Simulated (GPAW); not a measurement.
# CO in line between two Fe chains: current against bias, fitted and tested on a withheld row

System: CO in line between two Fe chains, 12 Fe, 1 C and 1 O in the cell. Cell as run: a = 9.000, b = 9.000, c = 29.320 Å, angles 90.0, 90.0, 90.0°, 14 atoms. From the study “Geometry or basis: what sets the conductance of CO in line between two Fe chains”.

Method: GPAW LCAO, PAW setups; relaxation of the junction within the symmetry of its start, lead ends held; GPAW LCAO, PAW setups; Landauer transmission from Green's functions with principal layers (ASE), zero bias (GPAW 26.7.0). Settings shared by all rows: DZP basis, PBE, grid spacing 0.18 Å, smearing width 0.1 eV, energies (-2, 2, 0.025) eV, broadening 0.0001 eV, 1×1×3 SCF mesh, 17 k-points along the leads, period 6.78 Å, temperature 300 K, collinear spin, starting moments on Fe, summing to 36 μB. The leads kept an estimated spacing and the cell its length, so the junction may be under some tension or compression. The geometry comes from the orbital basis, which tends to overbind, and kept the symmetry of the start, so a structure of lower symmetry may lie lower. The currents use the zero-bias T(E) throughout, which holds only while the bias is small against the distance to the nearest feature. One magnetic start was tried; another order may lie lower.

Current through one cell, from the zero-bias transmission. not self-consistent under bias; the bias window is split evenly.

The table, with one value held back:

```
bias (V)  current (μA)
     0.1          3.42
     0.2          6.84
     0.5         17.16
       1             ?
     1.5         53.58
       2         73.34
```

Q: Fit the rows given and predict the current at bias = 1 V.

**Law.** With a transmission fixed at zero bias and a window split evenly, the current is odd in the bias: the first term is the conductance and the next ones follow the change of the transmission across the window. In symbols, I = c1 V + c3 V³ + c5 V⁵, with current in μA.

**Fit.** Least squares on 5 rows gives c1 = 34.1328, c3 = 0.79662 and c5 = -0.040578.

```
bias (V)  computed     fit  computed − fit
     0.1      3.42   3.414           0.006
     0.2      6.84   6.833           0.007
     0.5     17.16  17.165          -0.005
     1.5     53.58  53.580           0.000
       2     73.34  73.340           0.000
```

In this fit the linear term is a conductance of 0.441 G₀ (G₀ = 77.48 μS).

**Prediction.** At bias = 1 V the law predicts 34.889 μA. The computed value is 34.87 μA, 0.019 below the prediction (0.1 % of it). The row lies between fitted rows, so this is an interpolation. The miss is 4.1 times the rms residual of the fit, 0.005.

Run time: 13 min on 1 thread of Arm Neoverse V1, shared host (GPAW, transmission, PBE, LCAO, spin-polarised, Fe12CO, 14 atoms, k-mesh 1×1×3, basis dzp, transverse mesh 1×1).

[Logs are printed without paths, hosts, clocks, repeated set-up lines and the standing remarks that a program may print on its own settings, such as how far it seeks lower states.]

[Hosts, paths, dates, database ids (printed as entryN), source tags and the programs' standing remarks are cut or masked in the printed files.]
